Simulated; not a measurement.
# Metal on semiconductor: SiC/Be2C/Cd, part 2 of 2

Is SiC/Be2C/Cd a contact for electrons or for holes? The semiconductor is SiC zinc blende(111), undoped, with its far face capped by hydrogen, and the metal is Cd hcp(0001), with Be2C fluorite(111) between them (whole trilayers). After relaxation the nearest pair at the metal is Cd–Be at 3.55 Å, at a slant, too long for a bond. The common net has a side of 3.097 Å, which strains the semiconductor by +0.0 %, the layer between by +1.1 % and the metal by +2.2 %, against typed lattice constants near PBE's. The first steps treat the bulk crystals alone.

PBE DFT, plane waves, PAW files (the session's first sound run).

So far. Step 5 (T(E) from the semiconductor into the metal, atomic …): The semiconductor's channels close between -1.00 and +0.45 eV. In the worse lead the potential repeats within 17 meV, which the program lets pass. At one or more of this run's solves the program warned of density in the dipole ramp over its bound, where dipole, forces and levels can be off. Step 6 (The contact's transmission, atomic planes in the …): The semiconductor's channels close between -1.00 and +0.45 eV.

## Step 7: T(E) from the semiconductor into the metal, atomic planes in the barrier 12, gap between the electrodes 14.02 Å

System of this step: SiC/Be2C/Cd. The cell holds 39 atoms: 11 C, 7 Si, 8 Be, 12 Cd and 1 H. Cell: a = 3.097 Å, b = 3.097 Å, c = 76.165 Å, α = 90.0°, β = 90.0°, γ = 120.0°. Regions: left electrode, 14 atoms (7 C and 7 Si); barrier, 12 atoms (8 Be and 4 C); right electrode, 12 atoms (12 Cd). Vacuum lies along c.

File input.yaml:

```yaml
crystal:
  lattice:
    - [3.097, 0.0, 0.0]
    - [-1.5485, 2.6820806755, 0.0]
    - [0.0, 0.0, 76.1653701855]
  atoms:
    - { symbol: C, position: [0.66666667, 0.33333333, 0.1063475433] }
    - { symbol: Si, position: [0.0, 0.0, 0.114646713] }
    - { symbol: C, position: [0.0, 0.0, 0.1395473088] }
    - { symbol: Si, position: [0.33333333, 0.66666667, 0.1478464785] }
    - { symbol: C, position: [0.33333333, 0.66666667, 0.1727470743] }
    - { symbol: Si, position: [0.66666667, 0.33333333, 0.181046244] }
    - { symbol: C, position: [0.66666667, 0.33333333, 0.2059468398] }
    - { symbol: Si, position: [0.0, 0.0, 0.2142460095] }
[... 27 atom lines left out ...]
    - { symbol: Cd, position: [0.66666667, 0.33333333, 0.832709461] }
    - { symbol: Cd, position: [0.33333333, 0.66666667, 0.8704020883] }
    - { symbol: Cd, position: [0.66666667, 0.33333333, 0.9080947157] }
    - { symbol: H, position: [0.66666667, 0.33333333, 0.0919052843] }
kpoints:
  mp_grid: { grid: [12, 12, 1] }
scf:
  occupations: { method: fermi_dirac, width: 0.1 }
  max_iter: 150
hamiltonian:
  xc: pbe
efield:
  axis: 3
  dipole_correction: true
output:
  transmission:
    kmesh: [18, 18]
    e_range: [-2.5, 2.5]
    de: 0.05
    leads: [[5, 7], [32, 34]]
  dos: { projected: true, e_range: [-6, 5], de: 0.05 }
  write_potential: true
  write_density: true
  volumetric_format: npy
```

The run is started by

```console
$ dft run input.yaml --threads 4 --pin off --max-ram 16384MiB --backend cpu --events-out ev --progress --plain --runs-dir out
```

Wall time 8.1 min (4 threads of Arm Neoverse N1, shared host); peak memory 4.3 GiB; 32 min of CPU time.

One spin. Table of transmission, zone mean by energy, zero at the Fermi level:

```tsv
energy (eV)	transmission, zone mean
-2.400	0.303
-2.300	0.358
-2.200	0.339
-2.000	0.208
-1.800	0.128
-1.600	0.0834
-1.400	0.0584
-1.200	0.0624
-1.000	0.00796
-0.800	0
-0.600	0
-0.400	0
-0.200	0
0.000	0
0.200	0
0.400	0
0.600	8.5e-5
0.800	3.0e-4
1.000	5.7e-4
1.200	0.00148
1.400	0.00391
1.600	0.00744
1.800	0.0219
2.000	0.0542
2.200	0.0446
2.400	0.0520
```

The semiconductor's channels close between -1.00 and +0.45 eV. In the worse lead the potential repeats within 17 meV, which the program lets pass. At one or more of this run's solves the program warned of density in the dipole ramp over its bound, where dipole, forces and levels can be off.

## Step 8: The series together

Times are for 4 threads of Arm Neoverse N1, shared host. The series side by side:

```tsv
no.	gap between the electrodes (Å)	potential step in the lower lead (meV)	time	memory (GiB)
1	8.99	16.8	6.2 min	3.8
2	11.51	17.3	7.2 min	4.0
3	14.02	17.4	8.1 min	4.3
```

The runs together. Transmission, zone mean against energy, zero at the Fermi level:

```tsv
energy (eV)	8.99	11.51	14.02
-2.450	0.164	0.330	0.246
-2.400	0.119	0.284	0.303
-2.300	0.115	0.191	0.358
-2.200	0.131	0.138	0.339
-2.150	0.137	0.144	0.324
-2.000	0.0970	0.112	0.208
-1.900	0.129	0.0807	0.141
-1.800	0.108	0.101	0.128
-1.750	0.103	0.114	0.0983
-1.600	0.102	0.0628	0.0834
-1.400	0.0641	0.0748	0.0584
-1.300	0.0591	0.100	0.0476
-1.200	0.0509	0.0642	0.0624
-1.000	0.00305	0.00932	0.00796
-0.800	0	0	0
-0.600	0	0	0
-0.400	0	0	0
-0.200	0	0	0
0.000	0	0	0
0.200	0	0	0
0.400	0	0	0
0.600	9.2e-4	2.2e-4	8.5e-5
0.800	0.00261	7.6e-4	3.0e-4
1.000	0.00361	0.00123	5.7e-4
1.200	0.00749	0.00257	0.00148
1.400	0.0149	0.00606	0.00391
1.600	0.0222	0.00991	0.00744
1.800	0.0323	0.0181	0.0219
2.000	0.0426	0.0379	0.0542
2.200	0.0532	0.0586	0.0446
2.400	0.0749	0.0569	0.0520
2.450	0.0772	0.0521	0.0470
```

## Step 9: The first cell with another functional

This step: LDA DFT, plane waves, PAW files; ballistic transmission by layer matching between semi-infinite leads.

System of this step: SiC/Be2C/Cd. The cell holds 33 atoms: 9 C, 7 Si, 4 Be, 12 Cd and 1 H. Cell: a = 3.097 Å, b = 3.097 Å, c = 71.131 Å, α = 90.0°, β = 90.0°, γ = 120.0°. Regions: left electrode, 14 atoms (7 C and 7 Si); barrier, 6 atoms (4 Be and 2 C); right electrode, 12 atoms (12 Cd). Vacuum lies along c.

The first cell is run again with another functional of like gap, which tests the alignment more than the gap.

File input.yaml:

```yaml
crystal:
  lattice:
    - [3.097, 0.0, 0.0]
    - [-1.5485, 2.6820806755, 0.0]
    - [0.0, 0.0, 71.1311601046]
  atoms:
    - { symbol: C, position: [0.66666667, 0.33333333, 0.1138741444] }
    - { symbol: Si, position: [0.0, 0.0, 0.1227606765] }
    - { symbol: C, position: [0.0, 0.0, 0.1494235777] }
    - { symbol: Si, position: [0.33333333, 0.66666667, 0.1583101098] }
    - { symbol: C, position: [0.33333333, 0.66666667, 0.184973011] }
    - { symbol: Si, position: [0.66666667, 0.33333333, 0.1938595431] }
    - { symbol: C, position: [0.66666667, 0.33333333, 0.2205224443] }
    - { symbol: Si, position: [0.0, 0.0, 0.2294089764] }
[... 21 atom lines left out ...]
    - { symbol: Cd, position: [0.0, 0.0, 0.820869703] }
    - { symbol: Cd, position: [0.66666667, 0.33333333, 0.8612299743] }
    - { symbol: Cd, position: [0.0, 0.0, 0.9015902455] }
    - { symbol: H, position: [0.66666667, 0.33333333, 0.0984097545] }
kpoints:
  mp_grid: { grid: [12, 12, 1] }
scf:
  occupations: { method: fermi_dirac, width: 0.1 }
  max_iter: 150
hamiltonian:
  xc: lda
efield:
  axis: 3
  dipole_correction: true
output:
  transmission:
    kmesh: [18, 18]
    e_range: [-2.5, 2.5]
    de: 0.05
    leads: [[5, 7], [26, 28]]
  dos: { projected: true, e_range: [-6, 5], de: 0.05 }
  write_potential: true
  write_density: true
  volumetric_format: npy
```

Wall time 6.7 min (4 threads); peak memory 3.7 GiB.

Numbers from this step:

| Property | Result |
| --- | --- |
| free energy | -104231.6071 eV |
| Fermi energy | 8.456 eV |
| channels of the upper lead | 0.7932 |
| potential step in the lower lead | 17.5 meV |
| potential step in the upper lead | 13.8 meV |

One spin. The transmission, zone mean by energy, zero at the Fermi level:

```tsv
energy (eV)	transmission, zone mean
-2.50	0.108
-2.40	0.147
-2.35	0.101
-2.15	0.131
-2.00	0.0823
-1.80	0.103
-1.75	0.104
-1.65	0.0961
-1.45	0.0625
-1.30	0.0536
-1.10	0.0335
-0.95	1.8e-4
-0.80	0
-0.60	0
-0.45	0
-0.25	0
-0.10	0
0.00	0
0.10	0
0.25	0
0.45	1.3e-4
0.60	9.1e-4
0.80	0.00240
0.95	0.00287
1.10	0.00507
1.30	0.00966
1.45	0.0161
1.65	0.0236
1.80	0.0299
2.00	0.0420
2.15	0.0470
2.35	0.0697
2.45	0.0765
2.50	0.0685
```

One spin. Table of open channels, zone mean by energy, zero at the Fermi level:

```tsv
energy (eV)	lower lead	upper lead
-2.50	1.52	0.707
-2.35	1.41	0.762
-2.25	1.35	0.725
-2.10	1.24	0.790
-1.95	0.972	0.762
-1.80	0.769	0.781
-1.70	0.676	0.799
-1.55	0.565	0.799
-1.40	0.435	0.744
-1.30	0.306	0.707
-1.15	0.157	0.836
-1.00	0.0648	0.762
-0.90	0	0.707
-0.75	0	0.744
-0.60	0	0.762
-0.45	0	0.651
-0.35	0	0.614
-0.20	0	0.664
-0.05	0	0.682
0.00	0	0.793
0.05	0	0.793
0.20	0	0.904
0.35	0	0.978
0.45	0.00926	0.985
0.60	0.0278	0.966
0.75	0.0648	1.08
0.90	0.120	1.08
1.00	0.139	1.08
1.15	0.176	1.06
1.30	0.176	1.13
1.40	0.213	1.17
1.55	0.306	1.13
1.70	0.343	1.17
1.80	0.343	1.25
1.95	0.361	1.20
2.10	0.472	1.18
2.25	0.528	1.29
2.35	0.602	1.27
2.50	0.602	1.38
```

Projected DOS an atom over height of the atomic layer and energy from the Fermi level. Layers: H C Si C Si C Si C Si C Si C Si C Si Be C Be Be C Be Cd Cd Cd Cd Cd Cd Cd Cd Cd Cd Cd Cd; projections on atoms miss part of the total, and the computed bands can run out at the top of the range; a column is the mean of 3 neighbouring layers, the last of those left over.

Ten even steps from '0' (0.000 states/eV) to '9' (0.640 states/eV), each cell a mean:
```
44544010000
44444010000
34544000000
32223000000
12223000000
01113001111
01111001111
00001001222
00002002222
00003002222
00004111111
00002222222
22121442223
36452553333
49684443333
59695443334
59796554444
59797443333
58687443333
56566233343
45556442332
65465442223
```
Columns: height of the atomic layer (Å) from 7.94 to 61.3 (not evenly spaced); rows upwards: energy from the Fermi level (eV) from -6 to 5.

The semiconductor's channels close between -0.95 and +0.40 eV. In the worse lead the potential repeats within 18 meV, which the program lets pass. At one or more of this run's solves the program warned of density in the dipole ramp over its bound, where dipole, forces and levels can be off.

## Step 10: The same cell, other settings: output.transmission.temperature = 150.0

This step: PBE DFT, plane waves, PAW files; ballistic transmission by layer matching between semi-infinite leads; changed: output.transmission.temperature = 150.0.

It is meant to test how the leads' temperature enters. Where the input is shown as a difference, that is against the step before, not the twin.

input.yaml: that of step 9 with these lines changed.

```diff
@@ -45,3 +45,3 @@
 hamiltonian:
-  xc: lda
+  xc: pbe
 efield:
@@ -55,2 +55,3 @@
     leads: [[5, 7], [26, 28]]
+    temperature: 150.0
   dos: { projected: true, e_range: [-6, 5], de: 0.05 }
```

The job ended after 6.1 min (4 threads; peak memory 3.7 GiB; 24 min of CPU time).

This step gave:

```
free energy                      : -106150.9316 eV
Fermi energy                     : 8.800 eV
channels of the upper lead       : 0.7562
potential step in the lower lead : 16.8 meV
potential step in the upper lead : 14.8 meV
```

One spin. Table of transmission, zone mean by energy, zero at the Fermi level:

energy (eV), transmission, zone mean and a bar:
```
    -2.50      0.121 ######################
    -2.45      0.164 ##############################
    -2.35      0.106 ###################
    -2.15      0.137 #########################
    -2.00      0.097 ##################
    -1.90      0.129 ########################
    -1.80      0.108 ####################
    -1.65      0.107 ####################
    -1.45      0.066 ############
    -1.30      0.059 ###########
    -1.10      0.028 #####
    -0.95      0.000 
    -0.80      0.000 
    -0.60      0.000 
    -0.45      0.000 
    -0.25      0.000 
    -0.10      0.000 
     0.00      0.000 
     0.10      0.000 
     0.25      0.000 
     0.45      0.000 
     0.60      0.001 
     0.80      0.003 
     0.95      0.003 #
     1.10      0.005 #
     1.30      0.010 ##
     1.45      0.020 ####
     1.65      0.025 #####
     1.80      0.032 ######
     2.00      0.043 ########
     2.15      0.050 #########
     2.35      0.067 ############
     2.45      0.077 ##############
     2.50      0.071 #############
```

One spin. Open channels, zone mean against energy, zero at the Fermi level:

```tsv
energy (eV)	lower lead	upper lead
-2.400	1.41	0.781
-2.200	1.32	0.744
-2.000	1.05	0.790
-1.800	0.75	0.781
-1.600	0.583	0.799
-1.400	0.398	0.762
-1.200	0.213	0.818
-1.000	0.0648	0.762
-0.800	0	0.781
-0.600	0	0.762
-0.400	0	0.688
-0.200	0	0.664
0.000	0	0.756
0.200	0	0.904
0.400	0	0.910
0.600	0.0278	0.855
0.800	0.0648	1.11
1.000	0.120	1.06
1.200	0.176	1.13
1.400	0.213	1.17
1.600	0.306	1.13
1.800	0.343	1.30
2.000	0.398	1.23
2.200	0.528	1.29
2.400	0.602	1.35
```

Projected DOS an atom over height of the atomic layer and energy from the Fermi level. Layers: H C Si C Si C Si C Si C Si C Si C Si Be C Be Be C Be Cd Cd Cd Cd Cd Cd Cd Cd Cd Cd Cd Cd; projections on atoms miss part of the total, and the computed bands can run out at the top of the range; a column is the mean of 3 neighbouring layers, the last of those left over.

Ten even steps from '_' (0.000 states/eV) to '@' (0.643 states/eV), each cell a mean:
```
====++====__..________
==========__..________
--==++====____________
::::::::--____________
::::::::--____________
__......--____........
__........____........
________..____::::::::
________::____::::::::
________::____::::::::
________==............
________::::::::::::::
::::..::..====::::::::
--**==++::++++--------
==@@**%%======--------
++@@**@@++====------==
++@@##@@**++++========
++@@##@@##====--------
==%%**%%##====--------
++**++****--------==--
==++++****====::::--::
**++==++======::::::--
```
Columns: height of the atomic layer (Å) from 7.94 to 61.3 (not evenly spaced); rows upwards: energy from the Fermi level (eV) from -6 to 5.

The temperature enters the conductance and not T(E) itself. No conductance was computed here for it to change. At one or more of this run's solves the program warned of density in the dipole ramp over its bound, where dipole, forces and levels can be off.

## Step 11: Outcome

| Item | Value |
| --- | --- |
| valence edge of the semiconductor lead against the Fermi level, 6 planes | -1.00 eV |
| conduction edge of the semiconductor lead against the Fermi level, 6 planes | +0.45 eV |
| valence edge of the semiconductor lead against the Fermi level, 9 planes | -1.00 eV |
| conduction edge of the semiconductor lead against the Fermi level, 9 planes | +0.45 eV |
| valence edge of the semiconductor lead against the Fermi level, 12 planes | -1.00 eV |
| conduction edge of the semiconductor lead against the Fermi level, 12 planes | +0.45 eV |
| valence edge of the semiconductor lead against the Fermi level, LDA | -0.95 eV |
| conduction edge of the semiconductor lead against the Fermi level, LDA | +0.40 eV |

**Reading.** The metal's Fermi level lies in the gap of the semiconductor, 0.45 eV under the first conduction channel and 1.00 eV over the last valence one, as read in the lead, away from the contact; bands can bend on the way there. The edges are read from the typed mesh and energy grid, to 0.05 eV at best. Adding 6 atomic planes to the layer under the metal moves the conduction edge by +0.00 eV, about one grid step or less. LDA moves the edges to -0.95 and +0.40 eV, 1.35 eV apart on the grid against 1.45 eV. The semiconductor is undoped and only a few nanometres thick, with its far face capped by hydrogen. A semilocal functional narrows gaps, and the two barriers add up to the gap, so their sum is too small. No spin-orbit coupling, phonons, disorder or image charges enter; the interfaces are ordered, one cell wide and lattice-matched by strain. Semilocal gaps are too small, which can bring a band edge of the barrier nearer to the Fermi level than it is.

[Logs are printed without paths, hosts, clocks, repeated set-up lines and the standing remarks that a program may print on its own settings, such as how far it seeks lower states.]

[Hosts, paths, dates, database ids (printed as entryN), source tags and the programs' standing remarks are cut or masked in the printed files.]
